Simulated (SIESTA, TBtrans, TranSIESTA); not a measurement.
# Transport through 3 layers of graphene between Ni(111) leads, 2.1 Å off each face, part 2 of 2

How much does the conductance of 3 layers of graphene between Ni(111) leads, 2.1 Å off each face change when one lead's moments are turned? The current runs along the third cell vector; the first and last atoms are layers of the leads.

SIESTA 5.4.2, TranSIESTA 5.4.2 and TBtrans 5.4.2; LDA, numerical atomic orbitals (SZP), PseudoDojo norm-conserving files converted to PSML; Green functions with half-infinite leads (the session's first sound run).

So far, conductance (G₀): step 4 (T(E) at 0 V, case parallel) 0.0121.

### 6. The junction at zero bias, case antiparallel

This step: LDA, numerical atomic orbitals (SZP), PseudoDojo norm-conserving files converted to PSML; open system by non-equilibrium Green functions (TranSIESTA 5.4.2).

System of this step: 3 layers of graphene between Ni(111) leads, 2.1 Å off each face, antiparallel. The cell holds 25 atoms: 19 Ni and 6 C. Its edges and angles: a = 2.489 Å, b = 2.489 Å, c = 47.441 Å, α = 90.0°, β = 90.0°, γ = 60.0°. Regions: left electrode layer, 6 atoms (6 Ni); scattering region, 13 atoms (7 Ni and 6 C); right electrode layer, 6 atoms (6 Ni). The structure's axis is c.

Changed here: antiparallel.

Contents of DEV.fdf:

```
SystemLabel DEV
NumberOfAtoms 25
NumberOfSpecies 2
%block ChemicalSpeciesLabel
  1 28 Ni
  2 6 C
%endblock ChemicalSpeciesLabel
LatticeConstant 1.0 Ang
%block LatticeVectors
  2.489016 0.000000 0.000000
  1.244508 2.155551 0.000000
  0.000000 0.000000 47.440913
%endblock LatticeVectors
AtomicCoordinatesFormat Ang
%block AtomicCoordinatesAndAtomicSpecies
  0.000000 0.000000 1.016136 1
  1.244508 0.718517 3.048409 1
  2.489016 1.437034 5.080682 1
  0.000000 0.000000 7.112955 1
  1.244508 0.718517 9.145228 1
  2.489016 1.437034 11.177501 1
  0.000000 0.000000 13.209774 1
  1.244508 0.718517 15.242047 1
  2.489016 1.437034 17.274320 1
  2.489016 1.437034 19.374320 2
  0.000000 0.000000 19.374320 2
  1.244508 0.718517 22.704320 2
  2.489016 1.437034 22.704320 2
  2.489016 1.437034 26.034320 2
  0.000000 0.000000 26.034320 2
  2.489016 1.437034 28.134320 1
  0.000000 0.000000 30.166593 1
  1.244508 0.718517 32.198866 1
  2.489016 1.437034 34.231139 1
  0.000000 0.000000 36.263412 1
  1.244508 0.718517 38.295685 1
  2.489016 1.437034 40.327958 1
  0.000000 0.000000 42.360231 1
  1.244508 0.718517 44.392504 1
  2.489016 1.437034 46.424777 1
%endblock AtomicCoordinatesAndAtomicSpecies
%block DM.InitSpin
  1 0.70
  2 0.70
  3 0.70
  4 0.70
  5 0.70
  6 0.70
  7 0.70
  8 0.70
  9 0.70
  16 -0.70
  17 -0.70
  18 -0.70
  19 -0.70
  20 -0.70
  21 -0.70
  22 -0.70
  23 -0.70
  24 -0.70
  25 -0.70
%endblock DM.InitSpin
XC.Functional LDA
XC.Authors PW92
PAO.BasisSize SZP
PAO.EnergyShift 0.01 Ry
PAO.SplitNorm 0.15
Mesh.Cutoff 300 Ry
ElectronicTemperature 300 K
Spin polarized
MaxSCFIterations 200
SCF.MustConverge true
SCF.DM.Tolerance 0.002
SCF.H.Tolerance 0.03 eV
TS.SCF.DM.Tolerance 0.0001
TS.SCF.H.Tolerance 2.205e-04 Ry
SCF.Mixer.Method Pulay
SCF.Mixer.Weight 0.05
SCF.Mixer.History 10
WriteMullikenPop 1
%block kgrid.MonkhorstPack
  10 0 0 0.0
  0 10 0 0.0
  0 0 2 0.0
%endblock kgrid.MonkhorstPack
%block TS.Elecs
  Left
  Right
%endblock TS.Elecs
%block TS.Elec.Left
  HS ELEC.TSHS
  DM-init bulk
  chemical-potential Left
  semi-inf-direction -A3
  electrode-position 1
  bulk true
  Eta 0.0001 eV
  Out-of-core true
  tbt.Out-of-core false
%endblock TS.Elec.Left
%block TS.Elec.Right
  HS ELECR.TSHS
  DM-init bulk
  chemical-potential Right
  semi-inf-direction +A3
  electrode-position end -1
  bulk true
  Eta 0.0001 eV
  Out-of-core true
  tbt.Out-of-core false
%endblock TS.Elec.Right
%block TS.ChemPots
  Left
  Right
%endblock TS.ChemPots
%block TS.ChemPot.Left
  mu V/2
  contour.eq
    begin
      C-Left
      T-Left
    end
%endblock TS.ChemPot.Left
%block TS.Contour.C-Left
  part circle
  from -130.0 eV + V/2 to -10 kT + V/2
  points 40
  method g-legendre
%endblock TS.Contour.C-Left
%block TS.Contour.T-Left
  part tail
  from prev to inf
  points 10
  method g-fermi
%endblock TS.Contour.T-Left
%block TS.ChemPot.Right
  mu -V/2
  contour.eq
    begin
      C-Right
      T-Right
    end
%endblock TS.ChemPot.Right
%block TS.Contour.C-Right
  part circle
  from -130.0 eV - V/2 to -10 kT - V/2
  points 40
  method g-legendre
%endblock TS.Contour.C-Right
%block TS.Contour.T-Right
  part tail
  from prev to inf
  points 10
  method g-fermi
%endblock TS.Contour.T-Right
TS.Elecs.Neglect.Principal true
TS.Contours.Eq.Pole 2.5 eV
%block TS.Contours.nEq
  neq
%endblock TS.Contours.nEq
%block TS.Contour.nEq.neq
  part line
  from -|V|/2 - 5 kT to |V|/2 + 5 kT
  delta 0.02 eV
  method mid-rule
%endblock TS.Contour.nEq.neq
Diag.ParallelOverK true
SaveElectrostaticPotential true
DM.UseSaveDM true
SolutionMethod transiesta
TS.Voltage 0 eV
TS.SCF.dQ.Converge false
TS.Contours.nEq.Eta 0.005 eV
```

The run is started by

```
OMP_NUM_THREADS=1 mpirun -n 4 siesta DEV.fdf > antiparallel.scf0.out
```

Run time: 14 min. Hardware: 4 MPI ranks of Arm Neoverse V1, shared host; peak memory 0.93 GiB.

Numbers from this step:

| Property | Result |
| --- | --- |
| orbitals | 301 |
| excess charge of the open region | -0.00199 e |

Mulliken moment by element, in μB:

```csv
element,atoms,mean,spread (r.m.s.),least,largest
Ni,19,-0.036,0.686,-0.709,0.706
C,6,0.001,0.022,-0.026,0.031
```

The atoms farthest from the mean of their element:

```csv
atom,"x, y, z (Å)",Mulliken moment (μB)
Ni1,"0.00, 0.00, 1.02",0.706
Ni2,"1.24, 0.72, 3.05",0.706
Ni3,"2.49, 1.44, 5.08",0.706
Ni4,"0.00, 0.00, 7.11",0.706
Ni5,"1.24, 0.72, 9.15",0.706
Ni6,"2.49, 1.44, 11.18",0.705
Ni7,"0.00, 0.00, 13.21",0.691
Ni8,"1.24, 0.72, 15.24",0.684
```

The open region is not held to a fixed charge; it ends 0.0020 electron under neutrality, which is small.

### 7. T(E) at 0 V, case antiparallel

This step: LDA, numerical atomic orbitals (SZP), PseudoDojo norm-conserving files converted to PSML; open system by non-equilibrium Green functions (TBtrans 5.4.2).

Contents of TBT.fdf:

```
TS.Voltage 0 eV
%block TBT.k
  20 0 0 0.0
  0 20 0 0.0
  0 0 1 0.0
%endblock TBT.k
%block TBT.Contour.line
  from -1.02 eV to 1.02 eV
  delta 0.04 eV
  method mid-rule
%endblock TBT.Contour.line
TBT.T.Bulk true
TBT.DOS.Gf true
TBT.T.Eig 0
TBT.Elecs.Eta 0.0001 eV
%include DEV.fdf
```

The run is started by

```
OMP_NUM_THREADS=1 mpirun -n 4 tbtrans TBT.fdf > antiparallel.tbt0.out
```

Elapsed: 4.4 min, on 4 MPI ranks; peak memory 0.27 GiB.

Numbers from this step:

```
transmission of spin up   : 6.43e-4
transmission of spin down : 4.88e-4
conductance               : 5.35e-4 G₀
conductance per area      : 7.72e11 S/m²
```

Each spin. Transmission against energy, zero at the Fermi level:

```csv
energy (eV),up,down
-1.000,2.5e-4,1.6e-4
-0.960,3.1e-4,2.1e-4
-0.880,4.0e-4,2.7e-4
-0.840,3.6e-4,2.8e-4
-0.800,3.8e-4,3.2e-4
-0.720,5.4e-4,4.1e-4
-0.680,7.4e-4,4.5e-4
-0.640,5.9e-4,4.5e-4
-0.560,6.7e-4,5.6e-4
-0.520,6.8e-4,0.00116
-0.440,6.0e-4,5.0e-4
-0.400,3.7e-4,3.9e-4
-0.360,3.2e-4,3.3e-4
-0.280,3.2e-4,3.1e-4
-0.240,3.8e-4,4.1e-4
-0.200,5.9e-4,4.2e-4
-0.120,4.5e-4,3.6e-4
-0.080,4.3e-4,3.6e-4
-0.040,4.9e-4,4.6e-4
0.000,6.4e-4,4.9e-4
0.040,5.7e-4,5.3e-4
0.080,6.2e-4,6.7e-4
0.120,9.0e-4,6.0e-4
0.200,4.5e-4,0.00118
0.240,4.7e-4,0.00144
0.280,4.0e-4,0.00246
0.360,3.5e-4,7.0e-4
0.400,3.3e-4,4.3e-4
0.440,3.9e-4,4.3e-4
0.520,4.6e-4,3.7e-4
0.560,5.2e-4,3.8e-4
0.640,5.2e-4,4.4e-4
0.680,5.4e-4,5.1e-4
0.720,4.7e-4,8.1e-4
0.800,0.00201,0.00121
0.840,0.00423,0.00284
0.880,0.00875,0.00627
0.960,0.0214,0.0217
1.000,0.0163,0.0145
```

The conductance is 5.3e-4 G0, 0.044 times that of the case parallel. Per area that is a resistance of 1.30 Ω µm².

### 8. Magnetoresistance

This step: magnetoresistance from the two alignments (SIESTA post-processed).

The two alignments give the magnetoresistance, (G parallel − G antiparallel) / G antiparallel.

This step gave:

* conductance, parallel: 0.01207 G₀
* conductance, antiparallel: 5.35e-4 G₀
* magnetoresistance: 2157 %

### 9. Outcome

```
conductance, parallel     : 0.0121 G₀
conductance, antiparallel : 5.3e-4 G₀
magnetoresistance         : 2157 %
```

What this shows: Turning one lead's moments takes the conductance from 0.0121 to 5.3e-4 G0, a magnetoresistance of (0.01207 − 5.35e-4) / 5.35e-4 = 2157 %. In the case parallel the junction passes 0.98 % of what the lead's channels allow. Its spin polarisation (up − down)/(up + down) at the Fermi level is -97 %, and it runs from -98 to -95 % within 0.08 eV. The geometry stands as built, unrelaxed; at zero bias the first case bears forces up to 0.79 eV/Å on atoms away from the electrode layers. In the case parallel T(E), summed over spins, doesn't run one way near the Fermi level; it lies from 0.016 to 0.036 within 0.08 eV. The transverse mesh and the energy step were not refined, so the conductance is not shown to be converged. TranSIESTA warns that the electrodes have fewer than the 20 k-points along the current that it recommends. The spacings between layers are typed values. Moments are collinear throughout. Of the session's 8 records, 1 is not shown: repeated electrode runs and relaxations, cycles of the same form as earlier ones, some side tests of settings, or summaries that rest on unsound runs.

[Logs are printed without paths, hosts, clocks, repeated set-up lines and the standing remarks that a program may print on its own settings, such as how far it seeks lower states.]

[Hosts, paths, dates, database ids (printed as entryN), source tags and the programs' standing remarks are cut or masked in the printed files.]
